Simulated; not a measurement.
The electronic bands computed for Ag wire along [110], 4 atoms a period.

Method: DFT PBE, plane waves, PAW; bands of a perfect wire; PAW set soft_1. Settings: cutoff 420 eV, 1×1×29 k-mesh, smearing width 0.05 eV, PAW set soft 1. The program's warnings: xc potential rough in thin density.

The electronic bands at the labelled points (eV, zero at the Fermi level):

| point | band 36 | band 37 | band 38 | band 39 | band 40 | band 41 | band 42 | band 43 |
| --- | --- | --- | --- | --- | --- | --- | --- | --- |
| Γ | -2.76 | -2.70 | -1.75 | -1.21 | 0.55 | 1.31 | 1.33 | 3.30 |
| halfway | -2.94 | -2.91 | -0.55 | -0.04 | 1.80 | 2.96 | 3.28 | 5.04 |
| Z | -2.62 | 1.13 | 1.25 | 2.43 | 2.99 | 4.44 | 4.75 | 5.21 |

**Question.** What are the main numbers here, and why do they look so?

Of the bands kept, 3 cross the Fermi level on this path. An even count of 76 valence electrons could fill 38 bands, but bands overlap in energy here, so the system is a metal.

Cost of the run (SCF, bands and DOS, PBE, Ag, 4 atoms, k-mesh 1×1×29, cutoff 420 eV): 20 s of wall time on 4 threads of Arm Neoverse N1, shared host.

[Hosts, paths, dates, database ids (printed as entryN), source tags and the programs' standing remarks are cut or masked in the printed files.]
